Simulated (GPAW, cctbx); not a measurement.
# Be3Ga: deformation density and structure factors from DFT

Question: by how much does bonding change the X-ray structure factors of Be3Ga, how firmly does DFT give the change, and what does a routine refinement make of it?

The cell comes from substitution in a known structure type and wasn't matched to any measured phase. All numbers below are calculated.

**1. Relax the structure**

The density hangs on the geometry, so cell and atoms are relaxed first, with the symmetry held. The cutoff is set higher than for the density because stress converges slowly with plane waves.

Settings: GPAW 26.7.0, PBE, 570 eV, 5×5×5 k-points, Fermi–Dirac width 0.1 eV, BFGS to 0.03 eV/Å.

```text
cell
1.0
     3.677000000    0.000000000    0.000000000
     0.000000000    3.677000000    0.000000000
     0.000000000    0.000000000    3.677000000
Ga Be
1 3
Direct
0.000000000 0.000000000 0.000000000
0.500000000 0.500000000 0.000000000
0.500000000 0.000000000 0.500000000
0.000000000 0.500000000 0.500000000
```

```console
$ OMP_NUM_THREADS=1 mpirun -n 4 gpaw python run.py > gpaw.log
```

```text
BFGS:    0      -12.430593        0.874764
BFGS:    1      -12.462339        0.824728
BFGS:    2      -12.684593        0.146134
BFGS:    3      -12.690406        0.019269
cell  3.5022 3.5022 3.5022  90.00 90.00 90.00
volume 42.957 A^3, largest force 0.000 eV/A, largest stress 0.29 GPa
```

The cell moved far, while the k-mesh and basis were chosen for the start, so the final shape may be somewhat biased.

After 3 steps the volume has changed by -13.6 % and the energy by -0.260 eV; the largest stress left is 0.29 GPa. It took 9 s on 4 cores of Intel(R) Xeon(R) Platinum 8488C (Sapphire Rapids) (shared host), peak memory 0.66 GiB.

Relaxed structure: Pm-3m (no. 221), a = 3.5022 Å, b = 3.5022 Å, c = 3.5022 Å, α = 90.00°, β = 90.00°, γ = 90.00°.

| atom | mult. | x | y | z |
| --- | --- | --- | --- | --- |
| Ga1 | 1 | 0 | 0 | 0 |
| Be1 | 3 | 1/2 | 1/2 | 0 |

**2. The all-electron density**

X-rays see the whole electron density, so the PAW density is rebuilt with its core regions. Subtracting spherical free atoms from the same code cancels the cores and leaves the deformation density Δρ, the part due to bonding.

Settings: PBE, 450 eV, 7×7×7 k-points, Fermi–Dirac width 0.1 eV; primitive cell of 4 atoms.

```console
$ OMP_NUM_THREADS=1 mpirun -n 4 gpaw python run.py > gpaw.log
```

```text
|iter:   1|       0s |  -12.780489 | -0.18 |       |
|iter:   2|       0s |  -12.766257 | -2.86 | -1.19 |
|iter:   3|       0s |  -12.704322 | -2.06 | -1.22 |
...
|iter:   6|       1s |  -12.702587c| -6.25 | -2.91 |
|iter:   7|       1s |  -12.702588c| -7.71c| -3.70 |
|iter:   8|       1s |  -12.702588c| -8.35c| -4.60c|
```

```text
grid (36, 36, 36)  electrons 43.000  moved by bonding 0.297 e
deformation density beyond 0.5 A of the nuclei: max 0.031, min -0.072 e/A^3
atom        x       y       z   Voronoi charge  moment
Ga1    0.0000  0.0000  0.0000      0.104       0.00
Be2    0.5000  0.5000  0.0000     -0.035       0.00
Be3    0.5000  0.0000  0.5000     -0.035       0.00
Be4    0.0000  0.5000  0.5000     -0.035       0.00
mean inner potential of superposed free atoms 17.810 V
total magnetic moment 0.000 muB
```

Deformation density in a plane through the shortest contact of the Ga atom at the origin, in 0.01 e/Å³ (clipped at ±99); x from -1.6 to 4.1 Å, y from 2.4 down to -2.4 Å:

```text
 -3   1   0   3   .   .   0   1   0  -6   .   .  -4  -3   1   0
 -2   1  -1  -1   3   1  -1   0   0  -5  -7  -5  -7  -2   1   0
 -1   0   0   0   0   0   0   0   0  -1  -3  -3  -2  -1   0   0
  0   0   0   1   1   1   0   0   0   0   1   1   1   0   0   0
  0   0  -1  -3  -4  -4  -2   0   0  -1   0   0  -1   0   0  -1
  0   1  -3  -7   .  -6  -5   0   1  -1   2   .   0   0   1  -2
  0   1  -4  -4   .   .  -6   0   1   0   .   .   3   0   1  -3
  0   1  -3  -7   .  -6  -5   0   1  -1   2   .   0   0   1  -2
  0   0  -1  -3  -4  -4  -2   0   0  -1   0   0  -1   0   0  -1
  0   0   0   1   1   1   0   0   0   0   1   1   1   0   0   0
 -1   0   0   0   0   0   0   0   0  -1  -3  -3  -2  -1   0   0
 -2   1  -1  -1   3   1  -1   0   0  -5  -7  -5  -7  -2   1   0
 -3   1   0   3   .   .   0   1   0  -6   .   .  -4  -3   1   0
```

Atoms in or within 0.15 Å of the plane: Ga (0.0, 0.0), Be (2.5, 0.0) Å. Dots mark points within about 0.45 Å of a nucleus; large values next to them are atomic features.

Be gains most (-0.04 e) and Ga loses most (+0.10 e), which isn't the order of electronegativity: valence and coordination count too, and Voronoi cells cut space at the midplane whatever the atoms' sizes. Along the shortest contact from the Ga atom at the map's origin, Ga–Be at 2.48 Å, Δρ is +0.01 e/Å³ at the midpoint; the highest value on the line, +0.02, lies at the edge of the range, 0.5 Å from Be, and is an atomic rather than a bond feature: little piles up between the atoms, as is usual in a metallic crystal, which this run finds. At the midpoints of other shortest contacts it is +0.01 (Be–Be, 2.48 Å) e/Å³. Point values carry grid noise of about 0.01 e/Å³. The run needed 8 iterations, 5.1 s.

**3. Structure factors**

The Fourier components of Δρ, added to those of the free atoms, give the static X-ray structure factors; the Mott–Bethe relation turns them into the Fourier components V of the potential that fast electrons feel.

```text
static structure factors of the conventional cell: F in electrons, V (Mott-Bethe) in volts
   h  k  l      d  |F| table  |F| free   |F| DFT   change   |V| free  |V| DFT  change %
   0  1  0  3.5022    24.505    24.508    24.432   -0.076     3.261    3.361      3.1
   0  1  1  2.4764    22.813    22.774    22.696   -0.079     2.765    2.817      1.9
   1  1  1  2.0220    28.793    28.712    28.666   -0.046     6.233    6.253      0.3
   0  2  0  1.7511    27.158    27.038    26.903   -0.135     5.222    5.267      0.8
   0  2  1  1.5662    19.200    19.101    19.093   -0.008     2.068    2.070      0.1
   1  2  1  1.4298    18.253    18.167    18.190    0.023     1.927    1.922     -0.3
   0  2  2  1.2382    22.694    22.604    22.670    0.067     3.337    3.326     -0.3
   1  2  2  1.1674    15.938    15.887    15.928    0.041     1.616    1.610     -0.4
   0  3  0  1.1674    15.938    15.887    15.928    0.041     1.616    1.610     -0.4
   0  3  1  1.1075    15.302    15.259    15.299    0.040     1.537    1.531     -0.3
   1  3  1  1.0560    20.335    20.274    20.304    0.030     2.704    2.700     -0.1
   2  2  2  1.0110    19.663    19.607    19.638    0.031     2.551    2.548     -0.1
   0  3  2  0.9713    13.693    13.662    13.700    0.038     1.343    1.339     -0.3
   1  3  2  0.9360    13.236    13.209    13.246    0.036     1.289    1.286     -0.3
```

The largest X-ray change is -0.14 e on 020, 0.5 % of |F|. For electrons V goes as (Z − F)/g², so a change of F counts against Z − F, which is small at low angle and wherever the atoms' terms cancel: |V| of 010 moves by +3.1 % (3.26 to 3.36 V) against -0.3 % in |F|. The tabulated Hartree–Fock atoms differ from the free DFT atoms by up to 0.12 e, so the choice of reference atom matters too.

**4. Convergence**

Cutoff and k-mesh: one is changed at a time, to find what the result needs.

```csv
run,ΔF 020 (e),ΔF 011 (e),ΔF 010 (e),q(Be) (e),moved (e),time
450 eV 7×7×7,-0.135,-0.079,-0.076,-0.035,0.297,5.1 s
250 eV 7×7×7,-0.137,-0.078,-0.076,-0.034,0.296,3.7 s
350 eV 7×7×7,-0.136,-0.079,-0.076,-0.035,0.297,4 s
750 eV 7×7×7,-0.135,-0.079,-0.076,-0.035,0.297,6.5 s
450 eV 2×2×2,-0.233,-0.112,-0.069,-0.041,0.402,4.5 s
450 eV 4×4×4,-0.144,-0.078,-0.075,-0.034,0.297,4.6 s
450 eV 1×1×1 (unsound),-0.425,+0.093,-0.198,-0.018,0.649,4 s
```

Within 0.01 e of the base on all three: 250 eV 7×7×7, 350 eV 7×7×7, 450 eV 4×4×4 and 750 eV 7×7×7. The largest error, 0.098 e, comes with 450 eV 2×2×2. The moved charge is off by up to 35 % among these runs. The run marked unsound (k-mesh far too coarse) misses ΔF(020) by 0.290 e. Times are from shared hosts.

**5. What a spherical-atom refinement makes of it**

Routine crystallography fits spherical atoms. To see the bias, intensities are simulated from tabulated atoms plus the DFT change ΔF, so that bonding alone can misfit (1934 reflections of the full sphere, merged to the counts below, to 0.45 Å, 0.5 % proportional noise plus counting noise, assumed isotropic U as listed, Δρ smeared by the mean U) and refined with cctbx over different ranges.

| range | data | R1 | GooF | U Ga1 (true 0.0085) | U Be1 (true 0.0144) | largest shift (Å) | Δρ max, min (e/Å³) |
| --- | --- | --- | --- | --- | --- | --- | --- |
| all data | 74 | 0.0020 | 1.32 | 0.0085 | 0.0148 | 0.0000 | 0.06, -0.08 |
| low resolution, d > 0.84 | 17 | 0.0019 | 1.88 | 0.0084 | 0.0144 | 0.0000 | 0.03, -0.04 |
| high order, d < 0.75 | 52 | 0.0020 | 1.01 | 0.0085 | 0.0148 | 0.0000 | 0.05, -0.05 |
| occupancies free, d > 0.7 | 26 | 0.0019 | 1.71 | 0.0085 | 0.0150 | 0.0000 | 0.05, -0.05 |

With all data GooF is 1.32, so the misfit of spherical atoms stands above the noise; the top residual peak lies 1.39 Å from Ga and 1.56 Å from Be, between them. No U is off by more than 3 s.u. at low resolution. Symmetry fixes every coordinate, so the shifts are zero by construction. With Ga1 held at 1 and the scale free, the other occupancies refine to Be1 1.006(0.007), within three s.u. of full.

**6. Answer**

Bonding moves 0.30 e in the primitive cell of Be3Ga and changes the structure factors of the conventional cell in the table above by at most 0.14 e (020, 0.5 %). The shortest bond, Ga–Be, has Δρ = +0.01 e/Å³ at its midpoint, with no localised bond charge. Within 0.01 e of the base on all three: 250 eV 7×7×7, 350 eV 7×7×7, 450 eV 4×4×4 and 750 eV 7×7×7. The largest error, 0.098 e, comes with 450 eV 2×2×2. The moved charge is off by up to 35 % among these runs. With all data GooF is 1.32, so the misfit of spherical atoms stands above the noise. Limits: static density, frozen cores, no spin–orbit coupling.

[Outputs are excerpts: Python notices, other lines and further rows are left out; steps that failed or that the build refused (PBEsol, TPSS) are not shown.]

[Logs are printed without paths, hosts, clocks, repeated set-up lines and the standing remarks that a program may print on its own settings, such as how far it seeks lower states.]
